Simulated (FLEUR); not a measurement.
**Mn3InC: which magnetic order is lowest**

Does Mn3InC prefer parallel or opposed moments?

Method: PBEsol; all-electron FLAPW, Dirac cores, scalar-relativistic bands, in FLEUR MaX-R8.1.

### 1. The starting structure

The structure is cubic, space group Pm-3m (No. 221). The conventional cell has a = 3.949 Å, b = 3.949 Å, c = 3.949 Å, α = 90.00°, β = 90.00°, γ = 90.00°. Nearest to Mn lie 2 C at 1.97 Å and 4 In at 2.79 Å and 8 Mn at 2.79 Å. Nearest to In lie 12 Mn at 2.79 Å. Nearest to C lie 6 Mn at 1.97 Å. Farther neighbours are not listed.

Structure file:

```xyz
5
Lattice="3.9487 0.0000 0.0000 0.0000 3.9487 0.0000 0.0000 0.0000 3.9487" Properties=species:S:1:pos:R:3 pbc="T T T"
Mn    1.9743    0.0000    0.0000
Mn    0.0000    0.0000    1.9743
Mn    0.0000    1.9743    0.0000
In    1.9743    1.9743    1.9743
C     0.0000    0.0000    0.0000
```

The cell comes from a database of computed structures and need not be the stable phase.

### 2. Run 1 (ferro +++)

The parallel start comes first: it shows whether parallel moments hold.

inpgen writes inp.xml from crystal.txt; cutoffs, mixing, functional, smearing and local orbitals are then set in the file. The k list default-1 (kpts.xml, not shown) is a Γ-centred 8×8×8 mesh; where the ranks do not divide the number of points, some are split in two of half the weight.

inp.xml reads:

```
<?xml version="1.0" encoding="UTF-8" standalone="no"?>
<fleurInput fleurInputVersion="0.39">
   <comment>
      Mn3InC
   </comment>
   <calculationSetup>
      <cutoffs Kmax="4.4" Gmax="13.2" GmaxXC="13.2" numbands="0"/>
      <scfLoop itmax="90" minDistance="0.00002" maxIterBroyd="15" imix="Anderson" alpha="0.05" precondParam="0.0" spinf="2.0" sdNocoIR="T"/>
      <coreElectrons ctail="T" frcor="F" kcrel="0" coretail_lmax="0"/>
      <xcFunctional name="PBEs" relativisticCorrections="F"/>
      <magnetism jspins="2"/>
      <soc l_soc="F" theta="0.0" phi="0.0" spav="F"/>
      <expertModes spex="0" secvar="F"/>
      <geometryOptimization l_f="F" forcealpha="1.0" forcemix="BFGS" epsdisp="0.00001" epsforce="0.00001"/>
      <ldaU l_linMix="F" mixParam="0.05" spinf="1.0"/>
   </calculationSetup>
   <cell>
      <bzIntegration valenceElectrons="62.0" mode="hist" fermiSmearingEnergy="0.00293995">
         <kPointListSelection listName="default-1"/>
         <xi:include xmlns:xi="http://www.w3.org/2001/XInclude" href="kpts.xml"> </xi:include>
      </bzIntegration>
      <xi:include xmlns:xi="http://www.w3.org/2001/XInclude" href="sym.xml"> </xi:include>
      <bulkLattice scale="1.0">
         <bravaisMatrix>
            <row-1>    7.4618954077936586     0.0000000000000000     0.0000000000000000</row-1>
            <row-2>    0.0000000000000000     7.4618954077936586     0.0000000000000000</row-2>
            <row-3>    0.0000000000000000     0.0000000000000000     7.4618954077936586</row-3>
         </bravaisMatrix>
      </bulkLattice>
   </cell>
   <atomSpecies>
      <species name="Manganese 3.502" element="Mn" atomicNumber="25">
         <mtSphere radius="2.32" gridPoints="767" logIncrement="0.016"/>
         <atomicCutoffs lmax="8" lnonsphr="6"/>
         <electronConfig flipSpins="F">
            <coreConfig>(1s1/2) (2s1/2) (2p1/2) (2p3/2)</coreConfig>
            <valenceConfig>(3s1/2) (3p1/2) (3p3/2) (4s1/2) (3d3/2) (3d5/2)</valenceConfig>
            <stateOccupation state="(3d3/2)" spinUp="1.251" spinDown="0.749"/>
            <stateOccupation state="(3d5/2)" spinUp="3.0" spinDown="0.0"/>
         </electronConfig>
         <energyParameters s="4" p="4" d="3" f="4"/>
         <lo type="SCLO" l="0" n="3" eDeriv="0"/>
         <lo type="SCLO" l="1" n="3" eDeriv="0"/>
      </species>
      <species name="Indium (In)" element="In" atomicNumber="49">
         <mtSphere radius="2.8" gridPoints="925" logIncrement="0.014"/>
         <atomicCutoffs lmax="10" lnonsphr="8"/>
         <electronConfig flipSpins="F">
            <coreConfig>(1s1/2) (2s1/2) (2p1/2) (2p3/2) (3s1/2) (3p1/2) (3p3/2) (4s1/2) (3d3/2) (3d5/2) (4p1/2) (4p3/2)</coreConfig>
            <valenceConfig>(5s1/2) (4d3/2) (4d5/2) (5p1/2) (5p3/2)</valenceConfig>
            <stateOccupation state="(5p1/2)" spinUp="0.166667" spinDown="0.166667"/>
            <stateOccupation state="(5p3/2)" spinUp="0.333333" spinDown="0.333333"/>
         </electronConfig>
         <energyParameters s="5" p="5" d="5" f="4"/>
         <lo type="SCLO" l="2" n="4" eDeriv="0"/>
      </species>
      <species name="Carbon (C)" element="C" atomicNumber="6">
         <mtSphere radius="1.31" gridPoints="433" logIncrement="0.023"/>
         <atomicCutoffs lmax="6" lnonsphr="4"/>
         <electronConfig flipSpins="F">
            <coreConfig>(1s1/2)</coreConfig>
            <valenceConfig>(2s1/2) (2p1/2) (2p3/2)</valenceConfig>
            <stateOccupation state="(2p1/2)" spinUp="0.333333" spinDown="0.333333"/>
            <stateOccupation state="(2p3/2)" spinUp="0.666667" spinDown="0.666667"/>
         </electronConfig>
         <energyParameters s="2" p="2" d="3" f="4"/>
      </species>
   </atomSpecies>
   <atomGroups>
      <atomGroup species="Manganese 3.502">
         <relPos label="                   1">1.000/2.000 .0000000000 .0000000000</relPos>
         <relPos label="                   2">.0000000000 .0000000000 1.000/2.000</relPos>
         <relPos label="                   3">.0000000000 1.000/2.000 .0000000000</relPos>
         <force calculate="T" relaxXYZ="TTT"/>
      </atomGroup>
      <atomGroup species="Indium (In)">
         <relPos label="                   4">1.000/2.000 1.000/2.000 1.000/2.000</relPos>
         <force calculate="T" relaxXYZ="TTT"/>
      </atomGroup>
      <atomGroup species="Carbon (C)">
         <relPos label="                   5">.0000000000 .0000000000 .0000000000</relPos>
         <force calculate="T" relaxXYZ="TTT"/>
      </atomGroup>
   </atomGroups>
   <output dos="F" band="F" slice="F">
      <bandDOS minEnergy="-.5*Htr" maxEnergy="0.5*Htr" sigma="0.015" storeEVData="T"/>
      <plotting iplot="0" polar="F">
         <plot TwoD="T" vec1="  1.0  0.0  0.0" vec2="  0.0  1.0  0.0" vec3="  0.0  0.0  1.0" zero="  0.0  0.0  0.0" file="plot"/>
      </plotting>
      <moessbauerParams electricFieldGradient="F" isomerShift="F" coreHyperfine="F" valenceHyperfine="F"/>
   </output>
</fleurInput>
```

crystal.txt reads:

```
Mn3InC
&input film=F cartesian=F /
3.94866500000  0.00000000000  0.00000000000
0.00000000000  3.94866500000  0.00000000000
0.00000000000  0.00000000000  3.94866500000
1.8897261246
1.0 1.0 1.0

5
25 0.50000000000  0.00000000000  0.00000000000 : 3.502
25 0.00000000000  0.00000000000  0.50000000000 : 3.502
25 0.00000000000  0.50000000000  0.00000000000 : 3.502
49 0.50000000000  0.50000000000  0.50000000000
6 0.00000000000  0.00000000000  0.00000000000

&kpt div1=8 div2=8 div3=8 gamma=T /
```

The run is started by

```sh
> OMP_NUM_THREADS=1 inpgen -f crystal.txt > inpgen.log  # inp.xml is then edited as shown
> OMP_NUM_THREADS=1 mpirun -n 4 fleur_MPI > fleur.log
```

What it wrote:

```text
Welcome to FLEUR        (www.flapw.de)
      MaX-Release 8.1          (www.max-centre.eu)

 ========== k-point set info ==========
 Selected k-point list: default-1
 k-point list type: mesh
 0 x 0 x 0
 Number of k points: 36

 ------------Calculation Setup---------------------------
 Number of MPI-tasks      :            4
 Number of PE/node        :            4
 Number of OMP-threads    :            1
 k-points in parallel     :            4
 pe's per k-point         :            1
 No of k-point loops      :            9
 Eigenvalue solver        :       lapack
 Number of basis functions:          674
 Approximate size of matrices (H+S) per k-point:         0.007 GB
 --------------------------------------------------------
Nuclear radius smaller than smallest radial mesh point for atom type 3 -- skipping its core isomer shift
 Iteration:     1   Distance:      20.83519379 me/bohr^3
Nuclear radius smaller than smallest radial mesh point for atom type 3 -- skipping its core isomer shift
 Iteration:     2   Distance:      17.47091828 me/bohr^3
Nuclear radius smaller than smallest radial mesh point for atom type 3 -- skipping its core isomer shift
 Iteration:     3   Distance:       9.88339590 me/bohr^3
Nuclear radius smaller than smallest radial mesh point for atom type 3 -- skipping its core isomer shift
 Iteration:     4   Distance:       9.17471709 me/bohr^3
Nuclear radius smaller than smallest radial mesh point for atom type 3 -- skipping its core isomer shift
 Iteration:     5   Distance:       7.90614936 me/bohr^3
Nuclear radius smaller than smallest radial mesh point for atom type 3 -- skipping its core isomer shift
 Iteration:     6   Distance:       6.74344730 me/bohr^3
Nuclear radius smaller than smallest radial mesh point for atom type 3 -- skipping its core isomer shift
 Iteration:     7   Distance:       4.87274343 me/bohr^3
Nuclear radius smaller than smallest radial mesh point for atom type 3 -- skipping its core isomer shift
 Iteration:     8   Distance:       3.58427859 me/bohr^3
Nuclear radius smaller than smallest radial mesh point for atom type 3 -- skipping its core isomer shift
 Iteration:     9   Distance:       3.90567295 me/bohr^3
Nuclear radius smaller than smallest radial mesh point for atom type 3 -- skipping its core isomer shift
 Iteration:    10   Distance:       1.02041041 me/bohr^3
Nuclear radius smaller than smallest radial mesh point for atom type 3 -- skipping its core isomer shift
[... 12 iterations left out ...]
 Iteration:    23   Distance:       0.00545271 me/bohr^3
Nuclear radius smaller than smallest radial mesh point for atom type 3 -- skipping its core isomer shift
 Iteration:    24   Distance:       0.00386403 me/bohr^3
Nuclear radius smaller than smallest radial mesh point for atom type 3 -- skipping its core isomer shift
 Iteration:    25   Distance:       0.00586186 me/bohr^3
Nuclear radius smaller than smallest radial mesh point for atom type 3 -- skipping its core isomer shift
 Iteration:    26   Distance:       0.00041587 me/bohr^3
Nuclear radius smaller than smallest radial mesh point for atom type 3 -- skipping its core isomer shift
 Iteration:    27   Distance:       0.00011176 me/bohr^3
Nuclear radius smaller than smallest radial mesh point for atom type 3 -- skipping its core isomer shift
 Iteration:    28   Distance:       0.00008564 me/bohr^3
Nuclear radius smaller than smallest radial mesh point for atom type 3 -- skipping its core isomer shift
 Iteration:    29   Distance:       0.00002830 me/bohr^3
Nuclear radius smaller than smallest radial mesh point for atom type 3 -- skipping its core isomer shift
 Iteration:    30   Distance:       0.00002860 me/bohr^3
Nuclear radius smaller than smallest radial mesh point for atom type 3 -- skipping its core isomer shift
 Iteration:    31   Distance:       0.00002912 me/bohr^3
Nuclear radius smaller than smallest radial mesh point for atom type 3 -- skipping its core isomer shift
 Iteration:    32   Distance:       0.00001773 me/bohr^3

 ********************************************************************
 Run finished successfully
 Stop message:
   all done
 ********************************************************************

--- out.xml (last complete iteration) ---
<iteration numberForCurrentRun="   32" overallNumber="   32">
         [... left out ...]
         <bandgap value="0.0027989283" units="eV"/>
         <sumValenceSingleParticleEnergies value="-31.2297456552" units="Htr"/>
         <FermiEnergy value="0.4292788201" units="Htr"/>
         <valenceDensity>
            <mtCharges spin="1">
               <mtCharge atomType="1" total="7.9636173" s="1.1538743" p="3.1905794" d="3.5953550" f="0.0181502"/>
               <mtCharge atomType="2" total="6.0516785" s="0.4714103" p="0.5007505" d="5.0250716" f="0.0395331"/>
               <mtCharge atomType="3" total="0.8604482" s="0.3204717" p="0.5306180" d="0.0084607" f="0.0007905"/>
            </mtCharges>
            <mtCharges spin="2">
               <mtCharge atomType="1" total="5.9517001" s="1.1484411" p="3.1906969" d="1.5875521" f="0.0189578"/>
               <mtCharge atomType="2" total="6.1620425" s="0.5109417" p="0.6194440" d="4.9972195" f="0.0270278"/>
               <mtCharge atomType="3" total="0.9755325" s="0.3346985" p="0.6338048" d="0.0064643" f="0.0005142"/>
            </mtCharges>
            <spinDependentCharge spin="1" total="33.9090459" interstitial="3.1060674" mtSpheres="30.8029785"/>
            <spinDependentCharge spin="2" total="28.0909541" interstitial="3.0982788" mtSpheres="24.9926754"/>
            <totalCharge value="62.0000000000"/>
         </valenceDensity>
         [... left out ...]
         <allElectronCharges>
            <spinDependentCharge spin="1" total="67.9090459" interstitial="3.1067517" mtSpheres="64.8022941"/>
            <spinDependentCharge spin="2" total="62.0909541" interstitial="3.0989703" mtSpheres="58.9919838"/>
            <totalCharge value="129.9999999756"/>
         </allElectronCharges>
         <magneticMomentsInMTSpheres units="muBohr">
            <globalMagMoment atomType="1" vec="0.00000   0.00000   2.01192"/>
            <localMagMoment atomType="1" vec="0.00000   0.00000   2.01192"/>
            <globalMagMoment atomType="2" vec="0.00000   0.00000  -0.11036"/>
            <localMagMoment atomType="2" vec="0.00000   0.00000  -0.11036"/>
            <globalMagMoment atomType="3" vec="0.00000   0.00000  -0.11508"/>
            <localMagMoment atomType="3" vec="0.00000   0.00000  -0.11508"/>
         </magneticMomentsInMTSpheres>
         <moessbauerParams unitsHFF="kG" unitsIS="e/bohr^3" unitsEFG="Htr/bohr^2">
         </moessbauerParams>
         <totalEnergy value="    -9391.2430732199" units="Htr">
            <sumOfEigenvalues value="    -5555.2793548662">
               <coreElectrons value="-5524.0496092111"/>
               <valenceElectrons value="-31.2297456552"/>
            </sumOfEigenvalues>
            <densityCoulombPotentialIntegral value="-14872.6225206413"/>
            <densityEffectivePotentialIntegral value="-15287.4228465684"/>
            <chargeDenXCDenIntegral value="-316.2043565589"/>
            <FockExchangeEnergyValence value="0.0000000000"/>
            <FockExchangeEnergyCore value="0.0000000000"/>
            <atomTypeDependentContributions atomType="1">
               <electronNucleiInteractionDifferentMTs value="4142.2040690833"/>
               <MadelungTerm value="-31.5184337188"/>
            </atomTypeDependentContributions>
            <atomTypeDependentContributions atomType="2">
               <electronNucleiInteractionDifferentMTs value="7133.9398675738"/>
               <MadelungTerm value="-17.3314411856"/>
            </atomTypeDependentContributions>
            <atomTypeDependentContributions atomType="3">
               <electronNucleiInteractionDifferentMTs value="40.9258426412"/>
               <MadelungTerm value="-4.9512938397"/>
            </atomTypeDependentContributions>
            <tkbTimesEntropy value="0.0041724338"/>
            <freeEnergy value="-9391.2472456538"/>
            <extrapolationTo0K value="-9391.2451594369"/>
         </totalEnergy>
         <densityConvergence units="me/bohr^3">
            <chargeDensity spin="1" distance="0.0000078415"/>
            <chargeDensity spin="2" distance="0.0000119388"/>
            <overallChargeDensity distance="0.0000096809"/>
            <spinDensity distance="0.0000177294"/>
         </densityConvergence>
      </iteration>
```

The job ended after 1.9 min (4 MPI ranks of Arm Neoverse V1, shared host; peak memory 0.35 GiB).

Spin moment in the muffin-tin sphere by atom:

| atom | spin moment in the muffin-tin sphere (μB) |
| --- | --- |
| Mn1 | 2.01 |
| Mn2 | 2.01 |
| Mn3 | 2.01 |
| In4 | -0.11 |
| C5 | -0.12 |

Numbers from this step:

```yaml
free_energy: -255548.8561 eV
program_s_band_gap_on_this_mesh_in_a_metal_only_a_level_spacing: 0.002799 eV
magnetization: 5.818 μB
final_state: ferromagnetic, with opposed induced moments
```

After 32 cycles the largest moment stands at 2.01 μB.

[end of part 1 of 2]

[Logs and program files are shortened in this print: banners, set-up blocks, solver, clock and traceback lines can be left out without a mark of their own.]

[Logs are printed without paths, hosts, clocks, repeated set-up lines and the standing remarks that a program may print on its own settings, such as how far it seeks lower states.]

[Hosts, paths, dates, database ids (printed as entryN), source tags and the programs' standing remarks are cut or masked in the printed files.]

[Where a cell is said to come from a database of computed structures, the database is the Materials Project.]
